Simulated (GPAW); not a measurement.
# A C chain with a Zn atom on top of one atom: transmission at several levels, part 2 of 2

Wanted: the zero-bias transmission of a C chain with a Zn atom on top of one atom on a ladder of levels, with run times.

GPAW 26.7.0; GPAW LCAO, PAW setups; Landauer transmission from Green's functions with principal layers (ASE), zero bias.

So far, transmission at the Fermi level (one spin): step 2 (GPAW, dzp, PBE, GPAW) 1.16; step 3 (basis szp(dzp), PBE, GPAW) 1.36; step 4 (basis sz(dzp), PBE, GPAW) 1.24; step 5 (LDA) 1.18.

### 8. Grid spacing 0.3

The real-space grid carries density and potential; a coarse one breaks translation symmetry along the lead and scatters electrons that should pass.

This step: GPAW LCAO, PAW setups; Landauer transmission from Green's functions with principal layers (ASE), zero bias (GPAW 26.7.0).

Contents of run.py:

```python
import json
import numpy as np
from ase import Atoms
from ase.transport.calculators import TransportCalculator
from gpaw import GPAW, FermiDirac
from gpaw.lcao.tools import get_lcao_hamiltonian
from scipy.linalg import eigh

# The junction with lead layers at both ends, along the third cell vector
device = Atoms(
    ['C', 'C', 'C', 'C', 'C', 'C', 'C', 'Zn', 'C', 'C', 'C', 'C', 'C', 'C'],
    positions=[
        [4.50000, 4.50000, 0.64000],
        [4.50000, 4.50000, 1.92000],
        [4.50000, 4.50000, 3.20000],
        [4.50000, 4.50000, 4.48000],
        [4.50000, 4.50000, 5.76000],
        [4.50000, 4.50000, 7.04000],
        [4.50000, 4.50000, 8.32000],
        [6.25900, 4.50000, 8.32000],
        [4.50000, 4.50000, 9.60000],
        [4.50000, 4.50000, 10.88000],
        [4.50000, 4.50000, 12.16000],
        [4.50000, 4.50000, 13.44000],
        [4.50000, 4.50000, 14.72000],
        [4.50000, 4.50000, 16.00000]],
    cell=[[9.0, 0.0, 0.0], [0.0, 9.0, 0.0], [0.0, 0.0, 16.64]],
    pbc=True)

# One principal layer of the lead: the first 4 atoms of the device
lead = Atoms(
    ['C', 'C', 'C', 'C'],
    positions=[
        [4.50000, 4.50000, 0.64000],
        [4.50000, 4.50000, 1.92000],
        [4.50000, 4.50000, 3.20000],
        [4.50000, 4.50000, 4.48000]],
    cell=[[9.0, 0.0, 0.0], [0.0, 9.0, 0.0], [0.0, 0.0, 5.12]],
    pbc=True)

settings = dict(mode='lcao', basis='dzp', xc='PBE', h=0.3,
                occupations=FermiDirac(0.1), maxiter=250,
                mixer=dict(beta=0.1, nmaxold=8, weight=100.0),
                convergence=dict(density=0.0001))
energies = np.arange(-2, 2 + 1e-9, 0.05)
eta = 0.0001
n1, n2 = 1, 1
# k and -k transmit alike, so half of the mesh across the current serves
mesh = [(i, j) for i in range(n1) for j in range(n2) if (i, j) <= (-i % n1, -j % n2)]
weights = np.array([1 if (i, j) == (-i % n1, -j % n2) else 2 for i, j in mesh]) / (n1 * n2)

# [... helper functions left out ...]
fermi_lead = ground_state(lead, (1, 1, 22), 'lead.txt')
fermi_device = ground_state(device, (1, 1, 5), 'device.txt')
# [... loop over the mesh left out, but for ...]
        # Shift the lead onto the potential of the device's first layer
        shift = ((H[:, 0, 0] - H0[:, 0, 0]) / S0[0, 0]).real.mean()
# [...]
kT = 8.617333e-5 * 200
bias = [0.1, 0.2, 0.5, 1.0, 1.5, 2.0]
# [... integrals and printing left out ...]
```

Launch:

```console
> OMP_NUM_THREADS=1 OPENBLAS_NUM_THREADS=1 python run.py
```

What it wrote:

```text
basis functions: device 190, principal layer 52
Fermi level: lead -4.2346 eV, device -3.7282 eV; lead shifted by -0.0700 eV
largest coupling past the next layer 9.84e-05 eV, largest misfit of the first layer 0.091 eV
  E-E_F (eV)   T (one spin)  [channel counts left out]
    -2.000    1.9886e+00
    -1.950    1.9890e+00
    -1.900    1.9892e+00
    -1.850    1.9895e+00
    -1.800    1.9898e+00
    -1.750    1.9900e+00
    -1.700    1.9902e+00
    -1.650    1.9904e+00
    -1.600    1.9906e+00
    -1.550    1.9908e+00
    -1.500    1.9909e+00
    -1.450    1.9911e+00
    -1.400    1.9911e+00
    -1.350    1.9912e+00
    -1.300    1.9912e+00
    -1.250    1.9912e+00
[...]
1.650    1.9921e+00
     1.700    1.9921e+00
     1.750    1.9922e+00
     1.800    1.9922e+00
     1.850    1.9922e+00
     1.900    1.9922e+00
     1.950    1.9922e+00
     2.000    1.9921e+00
conductance at 200 K: 1.2379 G0 a cell; thermopower -14.51 uV/K
current from the zero-bias T(E) at 0.1 V: 9.9223 uA
current from the zero-bias T(E) at 0.2 V: 21.407 uA
current from the zero-bias T(E) at 0.5 V: 63.591 uA
current from the zero-bias T(E) at 1.0 V: 139.45 uA
current from the zero-bias T(E) at 1.5 V: 216.26 uA
current from the zero-bias T(E) at 2.0 V: 293.3 uA
```

Wall time 15 s (1 thread of Arm Neoverse V1, shared host); peak memory 0.27 GiB.

The run finished with changed settings (h = 0.3); it serves as a test.

The two runs compared:

| quantity | this run | sound run | difference |
| --- | --- | --- | --- |
| conductance (G₀) | 1.2379 | 1.2417 | -0.00385 |
| thermopower (μV/K) | -14.513 | -14.805 | 0.291 |
| largest coupling past the next principal layer (eV) | 9.842e-5 | 1.025e-4 | -4.1e-6 |
| largest misfit of the first principal layer (eV) | 0.090550 | 0.076218 | 0.0143 |
| shift that aligns the lead (eV) | -0.069978 | -0.069020 | -9.6e-4 |
| transmission at the Fermi level (one spin) | 1.1577 | 1.1642 | -0.00649 |

### 9. Another change of settings

A last run, with other settings again.

Changes to run.py since step 8:

```diff
@@ -40,5 +40,5 @@
 
-settings = dict(mode='lcao', basis='dzp', xc='PBE', h=0.3,
-                occupations=FermiDirac(0.1), maxiter=250,
-                mixer=dict(beta=0.1, nmaxold=8, weight=100.0),
+settings = dict(mode='lcao', basis='dzp', xc='PBE', h=0.2,
+                occupations=FermiDirac(0.1), maxiter=60,
+                mixer=dict(beta=1.0, nmaxold=1, weight=1.0),
                 convergence=dict(density=0.0001))
```

What it wrote:

```text
gpaw.KohnShamConvergenceError
```

Run time: 90 s. Hardware: 1 thread; peak memory 0.48 GiB.

No converged result was reached; the numbers in the log don't describe the system.

The fault put into the input: mixing far too strong, under a cap of 60 iterations, which ended the run (beta = 1.0, nmaxold = 1 and weight = 1.0).

### 10. Results

| Quantity | Value |
| --- | --- |
| conductance | 1.24 G₀ |
| transmission at the Fermi level, mean of the spins | 1.16 |
| thermopower | -14.8 μV/K |

In the dzp basis the junction conducts 1.24 G₀ at 200 K, with T = 1.16 a spin at the Fermi level; the sz basis reaches that conductance within 10 %. At the Fermi level two eigenchannels carry the current (1.00 and 0.17). The negative thermopower says that the thermally weighted transmission is larger above the Fermi level, as for electron-like transport. Measured against the first run (dzp), the nearest curve is that of dzp-LDA (r.m.s. 0.0039) and the farthest that of sz (0.12). Over the compared runs wall time goes from 19 s (sz) to 27 s (dzp), on a shared host. The geometry was built from estimated bond lengths and not relaxed, so the numbers describe this model structure. Energies count from the junction cell's Fermi level; in the run with T = 1.16 there, the aligned lead's own level lies at -0.069 eV, where T interpolates to 1.23; the finite cell leaves the answer open by at least that much. An evenly spaced straight chain is an idealisation: free chains tend to dimerise, zigzag or, where a band edge lies near the Fermi level, turn magnetic. The currents use the zero-bias T(E) throughout, which holds only while the bias is small against the distance to the nearest feature. The energy step is wider than the thermal energy, so the conductance and thermopower rest on interpolation of T(E).

[Logs are printed without paths, hosts, clocks, repeated set-up lines and the standing remarks that a program may print on its own settings, such as how far it seeks lower states.]

[Hosts, paths, dates, database ids (printed as entryN), source tags and the programs' standing remarks are cut or masked in the printed files.]
